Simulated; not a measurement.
# SnPt (model cell, started as wurtzite), mode at q = (0, -0.5, 0) of 52.9i cm⁻¹, pattern of space group no. 62: energy from the parent against largest atomic shift, fitted and tested on a withheld row

System: SnPt (model cell, started as wurtzite), mode at q = (0, -0.5, 0) of 52.9i cm⁻¹, pattern of space group no. 62, 4 Pt and 4 Sn in the cell. Cell as run: a = 4.553, b = 5.256, c = 7.886 Å, angles 90.0, 90.0, 90.0°, 8 atoms. From the study “What SnPt (model cell, started as wurtzite) distorts into”.

Method: DFT LDA, scalar-relativistic, plane waves, PAW. Settings shared by all rows: cutoff 420 eV, Methfessel-Paxton occupations, smearing width 0.15 eV. Each path keeps the symmetry of its pattern, so a lower phase may lie along a pattern not tried. An optical mode within 15 cm⁻¹ of zero is at the mercy of small errors in the force constants, and even its sign is uncertain. Spin-orbit coupling is left out, which can matter for the heavy elements here. A phonon run warned that its eigensolver left some bands unconverged in a pass. The starting cell was built on a prototype and not taken from a measurement, so the phase need not exist.

Computed values, one withheld:

| largest atomic shift (Å) | energy from the parent (meV/atom) |
| --- | --- |
| 0 | 0.00 |
| 0.04 | -1.35 |
| 0.08 | -4.91 |
| 0.14 | -12.48 |
| 0.22 | -22.71 |
| 0.32 | -27.49 |
| 0.45 | ? |
| 0.6 | 69.53 |

Q: Choose a law, fit it, and give the withheld energy from the parent (largest atomic shift = 0.45 Å).

**Law.** Measured from the parent, where it is zero, the energy is expanded in even powers of the amplitude, as for a mode whose two signs are alike. In symbols, E = c2 u² + c4 u⁴ + c6 u⁶, with energy from the parent in meV/atom.

**Fit.** Least squares on 6 rows gives c2 = -705.174, c4 = 4983.51 and c6 = -6911.68.

| largest atomic shift (Å) | computed | fit | computed − fit |
| --- | --- | --- | --- |
| 0.04 | -1.35 | -1.116 | -0.234 |
| 0.08 | -4.91 | -4.311 | -0.599 |
| 0.14 | -12.48 | -11.959 | -0.521 |
| 0.22 | -22.71 | -23.240 | 0.530 |
| 0.32 | -27.49 | -27.375 | -0.115 |
| 0.6 | 69.53 | 69.529 | 0.001 |

The quadratic term is negative, so the parent is unstable along this mode; the fit's minimum lies at u = 0.294 Å, 28.2 meV/atom down.

**Prediction.** At largest atomic shift = 0.45 Å the law predicts 4.164 meV/atom. The computed value is -5.66 meV/atom, 9.824 below the prediction. The row lies between fitted rows, so this is an interpolation. The miss is 24 times the rms residual of the fit, 0.404.

So the prediction fails: the law follows the fitted rows but not this one.

Measured cost of this study's runs, whether or not they are used above (LDA, SnPt, cutoff 420 eV), all on 4 threads of Arm Neoverse N1, shared host:

| run | atoms | k-mesh | q-mesh | runs | wall time |
| --- | --- | --- | --- | --- | --- |
| SCF | 4 | 6×6×4 | – | 1 | 5.9 s |
| cell relaxation | 4 | 6×6×4 | – | 1 | 78 s |
| cell relaxation | 4 | 9×9×8 | – | 1 | 44 s |
| cell relaxation | 4 | 10×10×8 | – | 2 | 40 to 81 s each |
| DFPT phonons | 4 | 10×10×8 | – | 1 | 4.1 min |
| DFPT phonons | 4 | 10×10×8 | 2×2×2 | 1 | 15 min |
| SCF | 4 | 10×10×8 | – | 8 | 6.9 to 14 s each |
| cell relaxation | 4 | 12×12×8 | – | 1 | 61 s |
| DFPT phonons | 4 | 12×12×8 | – | 1 | 4.4 min |
| SCF | 8 | 8×6×4 | – | 8 | 22 to 32 s each |

[Hosts, paths, dates, database ids (printed as entryN), source tags and the programs' standing remarks are cut or masked in the printed files.]
